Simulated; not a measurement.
### BiSb (model cell, started as layered BN type): phonons and vibrational spectra

The structure is hexagonal, space group P6_3/mmc (No. 194). Conventional cell: a = 5.302 Å, b = 5.302 Å, c = 6.390 Å, α = 90.00°, β = 90.00°, γ = 120.00°. Nearest to Sb lie 5 Bi at 3.06 to 3.19 Å. Bi has 5 Sb at 3.06 to 3.19 Å nearest. Farther neighbours are not listed.

```xyz
4
Lattice="5.3016 0.0000 0.0000 -2.6508 4.5914 0.0000 0.0000 0.0000 6.3896" Properties=species:S:1:pos:R:3 pbc="T T T"
Sb    0.0000    3.0609    1.5974
Sb    2.6508    1.5304    4.7922
Bi    2.6508    1.5304    1.5974
Bi    0.0000    3.0609    4.7922
```

* method: DFT PBEsol, scalar-relativistic, plane waves, PAW
* program: unnamed code
* settings of one run: cutoff 420 eV, 12×12×6 k-mesh, 2×2×1 q-mesh, Methfessel-Paxton occupations, smearing width 0.2 eV
* cost: 4 runs, 9.8 min in all on 4 threads of Arm Neoverse V2, shared host (the runs of this entry)
* notes: The structure was built from a prototype and need not be the compound’s stable phase. The program’s warnings: eigensolver not converged and vibrations at or below zero. The q mesh is too sparse to interpolate, so only the solved wavevectors are given. With no gap, or one that is small against the smearing, the frequencies hang on the k mesh and the smearing, most of all near Kohn anomalies. Spin-orbit coupling is left out, which can matter for the heavy elements here. A phonon run warned that its eigensolver left some bands unconverged in a pass. The starting cell was built on a prototype and not taken from a measurement, so the phase need not exist. These are harmonic frequencies at zero temperature: anharmonic shifts, linewidths and thermal expansion are left out.
* space group after relaxation (within 0.01 Å): P6_3/mmc
* volume per atom: 38.9 Å³
* electronic character: no gap on this mesh
* highest optical mode at the zone centre (no LO-TO term): 118 cm⁻¹
* lowest optical zone-centre mode: -81.1 cm⁻¹
* lowest mode on the q mesh (acoustic modes at Γ apart): -81.1 cm⁻¹
* imaginary modes on the 2×2×1 q mesh: yes

Modes are clearly imaginary (beyond 10i cm⁻¹) at 1 of the 2 irreducible wavevectors, most at Γ (81.1i cm⁻¹), so this structure is not a minimum of the energy. The optical modes at Γ span -81 to 118 cm⁻¹ (negative means imaginary).

[Logs are printed without paths, hosts, clocks, repeated set-up lines and the standing remarks that a program may print on its own settings, such as how far it seeks lower states.]

[Hosts, paths, dates, database ids (printed as entryN), source tags and the programs' standing remarks are cut or masked in the printed files.]
